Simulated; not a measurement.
**What do other settings change for random alloy of the wurtzite AlN-BN line, x = 0.2778 (72 atoms)?**

The cell holds 72 atoms: 10 B, 36 N and 26 Al. Its edges and angles: a = 8.915 Å, b = 8.915 Å, c = 9.601 Å, α = 90.0°, β = 90.0°, γ = 120.0°. It derives from AlN (wurtzite AlN-BN) and BN, repeated 3×3×2. Wurtzite AlN-BN: 72 atoms, 10 of 36 Al sites given to B at random, cell and internal coordinates interpolated linearly between the end members (Vegard's rule); not relaxed, displaced by a Gaussian of 0.02 Å. Lattice constants are starting values near those of PBE.

Geometry: as built.

Reference run: Kohn-Sham DFT, PBE, PAW (set soft_2), plane waves, cutoff 420 eV, Γ point, fixed occupations.

- r.m.s. force component: 1.576 eV/Å
- pressure: 10.02 GPa
- gap (highest filled to lowest empty level): 4.613 eV
- SCF cycles: 8
- time: 9.1 s on 4 threads of Arm Neoverse V1, shared host

Q: Estimate how much each variant changes the results, and its time and memory.
- k-mesh 2×2×2
- dispersion D3(BJ)+ATM
- spin polarised
- functional LDA
- support functions low
- cutoff 350 eV
- accuracy = "low", basis.ecutrho_ratio = 9, scf.occupations.method = "cold" and scf.occupations.width = 0.2

Each row is set against the plane-wave reference (Kohn-Sham DFT, PBE, PAW (set soft_2), plane waves; r.m.s. force component 1.58 eV/Å). Energies are set beside the reference only for runs with its functional, potentials and electron count. The program adds a Pulay correction for the finite basis to its stress, so pressure follows the cutoff otherwise than in a code without one. Times are for 4 threads of Arm Neoverse V1, shared host. The reference's time includes ELF and grids, which some other runs skip.

| run | Δ force, r.m.s. (meV/Å) | share of r.m.s. force (%) | Δ energy (meV/atom) | Δ pressure (GPa) | Δ gap (eV) | cycles | time | host memory (GiB) |
| --- | --- | --- | --- | --- | --- | --- | --- | --- |
| reference | - | - | - | - | - | 8 | 9.1 s | 0.76 |
| k-mesh 2×2×2 | 56.5 | 3.58 | -53.9 | -0.176 | 0.0228 | 8 | 53 s | 3.2 |
| dispersion D3(BJ)+ATM | 10.8 | 0.682 | - | -3.69 | 0 | 8 | 9.2 s | 0.76 |
| spin polarised § | 0.027 | 0.0017 | 0 | -1.0e-4 | 0 | 12 | 8.9 s | 0.87 |
| functional LDA | 40.0 | 2.54 | - | -9.73 | 0.0181 | 8 | 6.3 s | 0.69 |
| support functions low | 0.324 | 0.0206 | -3.08 | 0.0049 | 9.0e-4 | 11 | 88 s | 1.9 |
| cutoff 350 eV | 8.71 | 0.553 | 32.9 | 0.0319 | -0.0045 | 10 | 5.6 s | 0.65 |
| accuracy = "low", basis.ecutrho_ratio = 9, scf.occupations.method = "cold" and scf.occupations.width = 0.2 | 0.025 | 0.0016 | -0.0027 | -1.0e-4 | 0 | 7 | 7.9 s | 1.2 |

§ No starting moments were typed, so this run doesn't test for magnetism.

Among the changes of functional, dispersion, potentials or spin set against this reference that can be judged, functional LDA moves the forces most, by 40 meV/Å r.m.s. (2.5 %). Left aside, for changing more than the model or being in doubt: spin polarised (0.027 meV/Å). Among numerical settings the force difference runs from 0.025 meV/Å (accuracy = "low", basis.ecutrho_ratio = 9, scf.occupations.method = "cold" and scf.occupations.width = 0.2) to 57 meV/Å (k-mesh 2×2×2). The tighter setting k-mesh 2×2×2 moves forces by 3.6 %, so the reference isn't converged in that respect. At 72 atoms the run with support functions low takes roughly 9.6 times the time of plane waves (whose run also made extra analyses, so the like-for-like ratio is larger), in 11 SCF cycles against 8. Differences between support functions and plane waves include what basis error the plane-wave run still has. 

[Hosts, paths, dates, database ids (printed as entryN), source tags and the programs' standing remarks are cut or masked in the printed files.]
